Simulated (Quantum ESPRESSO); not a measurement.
# H-GeGe-H chair, 1 layer: a series in biaxial strain, part 3 of 7

Aim: how the results for H-GeGe-H chair, 1 layer change with biaxial strain.

Quantum ESPRESSO 7.5; plane-wave DFT, PBE, GBRV ultrasoft pseudopotentials.

So far. Step 2 (Variable-cell relaxation of the reference):  The last row is no step: it is a fresh SCF in the final cell with a new plane-wave basis, -2 meV from the row before. Step 3 (Relaxing the ions, -4 %): The relaxation lowers the energy by 5 meV an atom.

### Step 4. Ground state, -4 %

The self-consistent run of this member.

m0.scf.in reads:

```
&control
  prefix = 'm0.scf'
  outdir = './out'
  pseudo_dir = './pseudo'
  calculation = 'scf'
  tprnfor = .true.
/
&system
  ibrav = 0
  nat = 4
  ntyp = 2
  ecutwfc = 40
  ecutrho = 200
  occupations = 'smearing'
  smearing = 'fd'
  degauss = 0.002
  nbnd = 19
/
&electrons
  conv_thr = 1e-09
  mixing_beta = 0.4
  electron_maxstep = 120
  mixing_mode = 'plain'
/
ATOMIC_SPECIES
  H   1.0080  h_pbe_v1.4.uspp.F.UPF
  Ge  72.6300  ge_pbe_v1.4.uspp.F.UPF
CELL_PARAMETERS angstrom
  3.90340348992000 0.00000000000000 0.00000000000000
  -1.95170174496000 3.38044658400000 0.00000000000000
  0.00000000000000 0.00000000000000 18.82000000000000
ATOMIC_POSITIONS crystal
  H   0.666666666700 0.333333333300 0.396407429800
  Ge  0.666666666700 0.333333333300 0.478582353900
  Ge  0.333333333300 0.666666666700 0.521417646100
  H   0.333333333300 0.666666666700 0.603592570200
K_POINTS automatic
  12 12 1 0 0 0
```

Run with:

```sh
$ OMP_NUM_THREADS=1 mpirun -n 4 pw.x -nk 4 -in m0.scf.in > m0.scf.out
```

What it wrote:

```text
[banner, memory and clock lines left out]
Program PWSCF v.7.5 starts
[citation notice left out]

[...]
Message from routine setup:
[...]
bravais-lattice index     =            0
     lattice parameter (alat)  =       7.3764  a.u.
     unit-cell volume          =    1675.8446 (a.u.)^3
     number of atoms/cell      =            4
     number of atomic types    =            2
     number of electrons       =        30.00
     number of Kohn-Sham states=           19
     kinetic-energy cutoff     =      40.0000  Ry
     charge density cutoff     =     200.0000  Ry
     scf convergence threshold =      1.0E-09
     mixing beta               =       0.4000
     number of iterations used =            8  plain     mixing
     Exchange-correlation=  SLA  PW   PBX  PBC
                           (   1   4   3   4   0   0   0)

[...]
PseudoPot. # 1 for H  read from file:
     ./pseudo/h_pbe_v1.4.uspp.F.UPF
     Pseudo is Ultrasoft, Zval =  1.0
     Generated by new atomic code, or converted to UPF format
     Using radial grid of  615 points,  2 beta functions with:
                l(1) =   0
                l(2) =   0
     Q(r) pseudized with  8 coefficients,  rinner =    0.700

     PseudoPot. # 2 for Ge read from file:
     ./pseudo/ge_pbe_v1.4.uspp.F.UPF
     Pseudo is Ultrasoft + core correction, Zval = 14.0
     Generated by new atomic code, or converted to UPF format
     Using radial grid of  873 points,  6 beta functions with:
                l(1) =   0
                l(2) =   0
                l(3) =   1
                l(4) =   1
                l(5) =   2
                l(6) =   2
     Q(r) pseudized with  8 coefficients,  rinner =    1.400   1.400   1.400
                                                       1.400   1.400

     atomic species   valence    mass     pseudopotential
     H                 1.00     1.00800     H ( 1.00)
     Ge               14.00    72.63000     Ge( 1.00)

     12 Sym. Ops., with inversion, found

[...]
number of k points=    19  Fermi-Dirac smearing, width (Ry)=  0.0020
[...]
Dense  grid:    80105 G-vectors     FFT dimensions: (  36,  36, 162)

     Smooth grid:    57305 G-vectors     FFT dimensions: (  30,  30, 144)

     Initial potential from superposition of free atoms

     starting charge      29.9982, renormalised to      30.0000

     negative rho (up, down):  3.038E-04 0.000E+00
     Starting wfcs are   20 randomized atomic wfcs

     per-process dynamical memory:    61.0 Mb

     Self-consistent Calculation

     iteration #  1     ecut=    40.00 Ry     beta= 0.40
     Davidson diagonalization with overlap
     ethr =  1.00E-02,  avg # of iterations =  3.3

     Threshold (ethr) on eigenvalues was too large:
     Diagonalizing with lowered threshold

     Davidson diagonalization with overlap
     ethr =  4.25E-04,  avg # of iterations =  1.5

     negative rho (up, down):  1.882E-04 0.000E+00

     total energy              =    -429.60531590 Ry
     estimated scf accuracy    <       0.13161890 Ry

     iteration #  2     ecut=    40.00 Ry     beta= 0.40
[...]
negative rho (up, down):  2.493E-04 0.000E+00

[...]
total energy              =    -429.59478720 Ry
     estimated scf accuracy    <       0.03421503 Ry

     iteration #  3     ecut=    40.00 Ry     beta= 0.40
[...]
negative rho (up, down):  1.853E-04 0.000E+00

[...]
total energy              =    -429.59763601 Ry
     estimated scf accuracy    <       0.00028025 Ry

     iteration #  4     ecut=    40.00 Ry     beta= 0.40
[...]
negative rho (up, down):  1.743E-04 0.000E+00

[...]
total energy              =    -429.59767473 Ry
     estimated scf accuracy    <       0.00005987 Ry

     iteration #  5     ecut=    40.00 Ry     beta= 0.40
[...]
negative rho (up, down):  1.627E-04 0.000E+00

[...]
total energy              =    -429.59768045 Ry
     estimated scf accuracy    <       0.00000287 Ry

     iteration #  6     ecut=    40.00 Ry     beta= 0.40
[...]
negative rho (up, down):  1.610E-04 0.000E+00

[...]
total energy              =    -429.59768113 Ry
     estimated scf accuracy    <       0.00000071 Ry

     iteration #  7     ecut=    40.00 Ry     beta= 0.40
[...]
negative rho (up, down):  1.616E-04 0.000E+00

[...]
total energy              =    -429.59768133 Ry
     estimated scf accuracy    <       0.00000008 Ry

     iteration #  8     ecut=    40.00 Ry     beta= 0.40
[...]
negative rho (up, down):  1.627E-04 0.000E+00

[...]
total energy              =    -429.59768137 Ry
     estimated scf accuracy    <          7.9E-09 Ry

     iteration #  9     ecut=    40.00 Ry     beta= 0.40
[...]
negative rho (up, down):  1.636E-04 0.000E+00

[...]
total energy              =    -429.59768136 Ry
     estimated scf accuracy    <          5.0E-09 Ry

     iteration # 10     ecut=    40.00 Ry     beta= 0.40
[...]
negative rho (up, down):  1.655E-04 0.000E+00

[...]
End of self-consistent calculation

          k = 0.0000 0.0000 0.0000 (  7217 PWs)   bands (ev):

   -26.3603 -26.3603 -26.2750 -26.2750 -26.2250 -26.2067 -26.0620 -26.0620
   -26.0307 -26.0307 -13.8592  -8.8036  -5.1195  -2.0845  -2.0845  -0.4280
     1.1304   2.0907   2.0907

          k = 0.0000 0.0962 0.0000 (  7187 PWs)   bands (ev):

   -26.3633 -26.3619 -26.2722 -26.2689 -26.2262 -26.2039 -26.0685 -26.0675
   -26.0281 -26.0261 -13.7801  -8.7916  -5.1165  -2.9601  -2.2673   0.3070
     1.2086   1.7461   2.1644

[...]
the Fermi energy is    -1.2974 ev

!    total energy              =    -429.59768135 Ry
     estimated scf accuracy    <          5.3E-10 Ry
     smearing contrib. (-TS)   =      -0.00000000 Ry
     internal energy E=F+TS    =    -429.59768135 Ry

     The total energy is F=E-TS. E is the sum of the following terms:
     one-electron contribution =   -1325.30955469 Ry
     hartree contribution      =     678.68059164 Ry
     xc contribution           =    -118.02201567 Ry
     ewald contribution        =     335.05329737 Ry

     convergence has been achieved in  10 iterations

     negative rho (up, down):  1.655E-04 0.000E+00

     Forces acting on atoms (cartesian axes, Ry/au):

     atom    1 type  1   force =     0.00000000    0.00000000   -0.00004963
     atom    2 type  2   force =     0.00000000    0.00000000    0.00014773
     atom    3 type  2   force =     0.00000000    0.00000000   -0.00014773
     atom    4 type  1   force =     0.00000000    0.00000000    0.00004963

     Total force =     0.000220     Total SCF correction =     0.000138
     SCF correction compared to forces is large: reduce conv_thr to get better values

[...]
```

Wall time 16 s (4 MPI ranks of Arm Neoverse V1, shared host); peak memory 0.45 GiB; 63 s of CPU time.

Numbers from this step:

| Quantity | Value |
| --- | --- |
| free energy | -5844.9742 eV |
| Fermi energy | -1.297 eV |
| valence top, on the run's zero | -2.084 eV |
| conduction bottom, on the run's zero | -0.4280 eV |
| gap by band count | 1.657 eV |

### Step 5. Potential by pp.x, -4 %

plot_num = 11 writes the bare and Hartree potential, from which vacuum levels or, in a crystal, the mean potential are read.

m0.pot.in reads:

```
&inputpp
  prefix = 'm0.scf'
  outdir = './out'
  filplot = 'm0.pot.dat'
  plot_num = 11
/
```

Run with:

```sh
$ OMP_NUM_THREADS=1 mpirun -n 4 pp.x -in m0.pot.in > m0.pot.out
```

What it wrote:

```text
[banner, memory and clock lines left out]
Program POST-PROC v.7.5 starts

          URL

     ./out/m0.scf.save/

     IMPORTANT: XC functional enforced from input :
     Exchange-correlation= PBE
                           (   1   4   3   4   0   0   0)
     Any further DFT definition will be discarded
     Please, verify this is what you really want

     negative rho (up, down):  1.655E-04 0.000E+00

     Calling punch_plot, plot_num =  11
     Writing data to file  m0.pot.dat
     Message from routine chdens:
     namelist plot not found or invalid, exiting
```

Run time: 0.9 s. Hardware: 4 MPI ranks; peak memory 0.1 GiB; 3.3 s of CPU time.

This step gave:

- slope of the potential above: 4.32e-6 eV/Å
- upper vacuum line continued to the top atoms, over the valence top: 4.510 eV
- slope of the potential below: -1.58e-6 eV/Å
- lower vacuum line continued to the bottom atoms, over the valence top: 4.510 eV
- vacuum level at the upper face over the valence top of the mesh: 4.510 eV
- vacuum level at the lower face over the valence top of the mesh: 4.510 eV

Electrostatic potential energy of an electron; zero at the highest filled level of the SCF mesh. The potential energy, planar mean by z:

| z (Å) | potential energy, planar mean (eV) |
| --- | --- |
| 0.0 | 4.51 |
| 0.5 | 4.51 |
| 1.0 | 4.51 |
| 1.5 | 4.51 |
| 2.0 | 4.51 |
| 2.5 | 4.51 |
| 3.0 | 4.51 |
| 3.5 | 4.51 |
| 4.0 | 4.51 |
| 4.5 | 4.51 |
| 5.0 | 4.51 |
| 5.5 | 4.50 |
| 6.0 | 4.48 |
| 6.5 | 4.35 |
| 7.0 | 3.77 |
| 7.5 | 2.49 |
| 8.0 | 1.93 |
| 8.5 | -3.43 |
| 9.0 | -8.04 |
| 9.5 | -10.5 |
| 10.0 | -6.59 |
| 10.5 | -1.08 |
| 11.0 | 2.45 |
| 11.5 | 2.77 |
| 12.0 | 4.09 |
| 12.5 | 4.42 |
| 13.0 | 4.49 |
| 13.5 | 4.51 |
| 14.0 | 4.51 |
| 14.5 | 4.51 |
| 15.0 | 4.51 |
| 15.5 | 4.51 |
| 16.0 | 4.51 |
| 16.5 | 4.51 |
| 17.0 | 4.51 |
| 17.5 | 4.51 |
| 18.0 | 4.51 |
| 18.5 | 4.51 |

(Part 3 of 7 ends here.)

[Logs are printed without paths, hosts, clocks, repeated set-up lines and the standing remarks that a program may print on its own settings, such as how far it seeks lower states.]

[Hosts, paths, dates, database ids (printed as entryN), source tags and the programs' standing remarks are cut or masked in the printed files.]

[Maps of the electrostatic potential energy from the unnamed code leave out the sawtooth potential of an applied field or a dipole correction, so their vacuum need not be flat; planar profiles and work functions include it.]
